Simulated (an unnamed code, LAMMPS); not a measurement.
# How settings change the result for Fe33Al30Si37 (at. %) with crystalline order left by the classical run (82 atoms), part 2 of 2

One fixed geometry of Fe33Al30Si37 (at. %) with crystalline order left by the classical run (82 atoms) is solved on a ladder of settings. A setting counts as converged where the r.m.s. difference of forces stays under 1 % of the r.m.s. force.

unnamed code; Kohn-Sham DFT, PBE, PAW (set soft_2), plane waves.

The cell: 27 Fe, 25 Al and 30 Si. The quench rate of 50 K/ps far exceeds what a furnace or splat quench reaches. The starting topology of bonds comes from the classical model. The Brillouin zone is sampled at Γ only, in a cell whose shortest periodic width is 11 Å.

So far. Step 7 (Cutoff 600 eV): Forces differ from the reference by 0.31 meV/Å r.m.s., 0.038 % of their size, well within a tolerance of 1 %; the energy by -1.2 meV/atom. Step 8 (Functional RPBE): Forces differ from the reference by 80 meV/Å r.m.s., 9.7 % of their size; the pressure by +2.2 GPa.

## Step 11: The reference in detail (continued)

Spin density in the ac plane at fractional y = 0.180, with atoms of Fe and Al and Si within 0.2 Å of it.

Values in e/Å³, 13 rows by 16 columns, each cell a mean:
```
0.0 0.0 0.0 0.0 0.0 0.0 0.0 0.0 0.0 0.0 0.0 0.0 0.0 0.1 0.5 0.1
0.0 0.0 0.0 0.0 0.0 0.0 0.0 0.0 0.0 0.0 0.0 0.0 0.0 0.2 1.0 0.2
0.1 0.0 0.0 0.0 0.0 0.0 0.0 0.0 0.0 0.0 0.0 0.0 0.0 0.0 0.0 0.0
1.9 0.4 0.0 0.0 0.0 0.0 0.0 0.0 0.0 0.0 0.0 0.0 0.0 0.0 0.0 0.1
0.4 0.1 0.0 0.0 0.0 0.0 0.0 0.0 0.0 0.0 0.0 0.0 0.0 0.0 0.0 0.0
0.0 0.0 0.0 0.0 0.0 0.0 0.0 0.0 0.0 0.0 0.0 0.0 0.0 0.0 0.3 0.1
0.0 0.0 0.0 0.0 0.0 0.0 0.0 0.0 0.0 0.0 0.0 0.0 0.0 0.1 0.3 0.1
0.0 0.0 0.0 0.0 0.0 0.0 0.0 0.0 0.0 0.0 0.0 0.0 0.0 0.0 0.0 0.0
0.0 0.0 0.0 0.0 0.0 0.0 0.0 0.0 0.0 0.0 0.0 0.0 0.0 0.0 0.0 0.0
0.0 0.0 0.0 0.0 0.0 0.0 0.0 0.0 0.0 0.0 0.0 0.0 0.0 0.0 0.0 0.0
0.0 0.0 0.1 0.0 0.0 0.0 0.0 0.0 0.0 0.0 0.0 0.0 0.0 0.0 0.0 0.0
0.0 0.1 0.2 0.0 0.0 0.0 0.0 0.0 0.0 0.0 0.0 0.0 0.0 0.0 0.0 0.0
0.0 0.0 0.0 0.0 0.0 0.0 0.0 0.0 0.0 0.0 0.0 0.0 0.0 0.0 0.0 0.0
```
Columns run along a (11.3 Å), rows up along c (11.3 Å). Atoms in or near the plane, at fractional coordinates: Fe at (0.03, 0.71), Al at (0.34, 0.48), Al at (0.65, 0.22), Si at (0.83, 0.70), Si at (0.34, 0.72).

Valence density in the ac plane at fractional y = 0.180, with atoms of Fe and Al and Si within 0.2 Å of it. It is the smooth field of the valence electrons, not physical close to the nuclei.

Values in e/Å³, 13 rows by 16 columns, each cell a mean:
```
 0  0  0  0  0  0  0  0  0  0  0  0  0  1  3  1
 0  0  0  0  0  0  0  0  0  0  0  0  0  1  8  2
 1  0  0  0  0  0  0  0  0  0  0  0  0  0  0  0
16  4  0  0  0  0  0  0  0  0  0  0  0  0  0  2
 3  1  0  0  0  0  0  0  0  0  0  0  0  0  0  1
 0  0  0  0  0  0  0  0  0  0  0  0  0  0  1  1
 0  0  0  0  0  0  0  0  0  0  0  0  0  0  2  1
 0  0  0  0  0  0  0  0  0  0  0  0  0  0  0  0
 1  0  0  0  0  0  0  0  0  0  0  0  0  0  0  0
 0  0  0  0  0  0  0  0  0  0  0  0  0  0  0  0
 0  0  0  0  0  0  0  0  0  0  0  0  0  0  0  0
 0  1  1  0  0  0  0  0  0  0  0  0  0  0  0  0
 0  0  0  0  0  0  0  0  0  0  0  0  0  0  0  0
```
Columns run along a (11.3 Å), rows up along c (11.3 Å). Atoms in or near the plane, at fractional coordinates: Fe at (0.03, 0.71), Al at (0.34, 0.48), Al at (0.65, 0.22), Si at (0.83, 0.70), Si at (0.34, 0.72).

Mean intrinsic-atomic-orbital charges: Al +0.03, Fe +0.21, Si -0.21 e. Charges this small depend on the projection, at times even in sign. The cell holds a total moment of 43.7 μB; no search proves this magnetic order the lowest. Mean Bader charges: Al +0.60, Fe -0.08, Si -0.43 e. Within 0.4 eV of the Fermi level the largest share is Fe d (59 % of the projected weight).

## Step 12: Distances and neighbours

Bonds and neighbours are counted at the geometry of the runs.

Density 3.51 g/cm³, 17.46 Å³ an atom.

g(r), total and by pair (bins of 0.2 Å):

```
r (Å)  total  Si-Si  Si-Fe  Si-Al  Fe-Fe  Fe-Al  Al-Al
 2.10   0.25   0.00   1.04   0.00   0.00   0.00   0.00
 2.30   2.44   0.00   9.27   0.55   0.83   0.00   0.00
 2.50   2.62   0.00   5.16   2.02   7.05   0.00   1.67
 2.70   1.78   0.37   0.19   2.02   4.83   0.00   7.62
 2.90   0.83   0.74   0.00   0.92   1.46   0.00   3.97
 3.10   1.35   3.68   0.00   0.23   5.51   0.43   1.35
 3.30   0.56   1.65   0.00   0.28   1.88   0.15   0.52
 3.50   0.44   0.41   0.34   0.62   0.12   0.42   0.74
 3.70   0.94   2.19   1.77   0.56   0.11   0.19   0.53
 3.90   1.05   2.08   2.19   0.80   0.00   0.33   0.00
 4.10   0.54   0.30   0.73   0.72   0.09   0.45   0.67
 4.30   0.94   1.49   0.15   1.10   1.83   0.77   1.07
 4.50   1.19   1.58   0.21   1.16   2.40   1.00   2.25
 4.70   0.79   0.41   0.69   0.89   0.21   0.84   1.91
 4.90   1.48   0.37   3.78   0.73   1.10   0.70   0.99
 5.10   1.81   0.39   3.65   1.25   3.71   0.46   1.11
 5.30   0.92   0.32   0.63   0.73   1.64   0.93   2.08
 5.50   0.58   0.58   0.21   0.65   0.21   0.92   1.08
```

A closer look about Fe5, picked at random: 9 atoms, nearest first, numbered in the order of the input, with positions taken from that point.

```
atom      x      y      z  distance (Å)  intrinsic-atomic-orbital charge (e)  moment (μB)     Fx     Fy  Fz (eV/Å)
 Fe5   0.00   0.00   0.00          0.00                                 0.23         1.82  -1.05   0.18      -0.39
Si80  -0.87  -2.09   0.33          2.28                                -0.25        -0.04  -1.62  -0.45      -0.52
Si75   2.26  -0.02   0.36          2.29                                -0.31        -0.06   1.26   0.18      -0.38
Si59  -0.94   2.14  -0.33          2.36                                -0.26        -0.05  -1.32   0.09       0.03
Si54  -0.74  -0.50  -2.26          2.43                                -0.21        -0.03  -1.43   0.85       0.70
Fe13   0.96   0.67   2.15          2.45                                 0.18         2.09  -0.18   0.00       0.24
 Fe2   1.33   2.16  -0.35          2.56                                 0.16         1.46   0.95  -0.64       0.09
Fe14   1.33  -2.16   0.35          2.56                                 0.17         1.56   1.67  -0.01       0.14
Fe19   1.49  -0.46  -2.13          2.64                                 0.23         1.69   1.31   0.81       0.22
```

## Step 13: What came out

```
free energy per atom        : -1871.4871 eV/atom
pressure                    : -0.3951 GPa
r.m.s. force component      : 0.8216 eV/Å
wall time of the 6 DFT runs : 35 min
```

What this shows: Tightening the reference moves its forces by 0.038 % with a cutoff of 600 eV, within the tolerance. No finished run tests a denser k-mesh on its own, so convergence there is open, and in a cell without a clear gap sampling can be the largest error. Of the other numerical variants, cutoff 300 eV (5.4 %) lies over 1 %. Dispersion D3(BJ) (7.3 %) is in doubt, since the dispersion model switches parameters near this geometry. Among the changes of functional, dispersion, potentials or spin set against this reference that can be judged, functional RPBE moves the forces most, by 80 meV/Å r.m.s. (9.7 %). Left aside here: dispersion D3(BJ) (60 meV/Å).

24 levels are partly filled, by over 2 % (at Γ alone): no clear gap opens at this level. Levels of broken or missing bonds inside a gap of the host would look the same. The cell holds a total moment of 43.7 μB; no search proves this magnetic order the lowest.

Caveats: The force components of 0.82 eV/Å r.m.s. hold both thermal displacement and the mismatch between the potential that made the cell and DFT. The run was spin polarised, started with 27 parallel moments, ending at 43.7 μB in the cell; that starting order needn't be the real material's, and it bears on forces, charges and levels. The stress is far from hydrostatic: its diagonal is 2.7, -2.1, -1.8 GPa, compression counted positive. The pressure of a single frame lacks the kinetic term.

Wall times in the study that this comes from, which may hold more runs than are used here (Al25Fe27Si30, 82 atoms), on shared hosts:

| program | run | level | k-mesh | cutoff | hardware | wall time |
| --- | --- | --- | --- | --- | --- | --- |
| unnamed code | SCF and DOS | PBE, spin-polarised | 1×1×1 | 420 eV | 4 threads of Arm Neoverse N1 | 13 min |
| unnamed code | SCF and DOS (altered settings) | PBE, spin-polarised | 1×1×1 | 300 eV | 4 threads of Arm Neoverse N1 | 2.8 min |
| unnamed code | SCF and DOS | revPBE, spin-polarised | 1×1×1 | 420 eV | 4 threads of Arm Neoverse N1 | 4.8 min |
| unnamed code | SCF and DOS | PBE+D3(BJ), spin-polarised | 1×1×1 | 420 eV | 4 threads of Arm Neoverse N1 | 4.3 min |
| unnamed code | SCF and DOS | PBE, spin-polarised | 1×1×1 | 600 eV | 4 threads of Arm Neoverse N1 | 6.5 min |
| unnamed code | SCF and DOS | RPBE, spin-polarised | 1×1×1 | 420 eV | 4 threads of Arm Neoverse N1 | 4.1 min |

[Logs are printed without paths, hosts, clocks, repeated set-up lines and the standing remarks that a program may print on its own settings, such as how far it seeks lower states.]

[Hosts, paths, dates, database ids (printed as entryN), source tags and the programs' standing remarks are cut or masked in the printed files.]
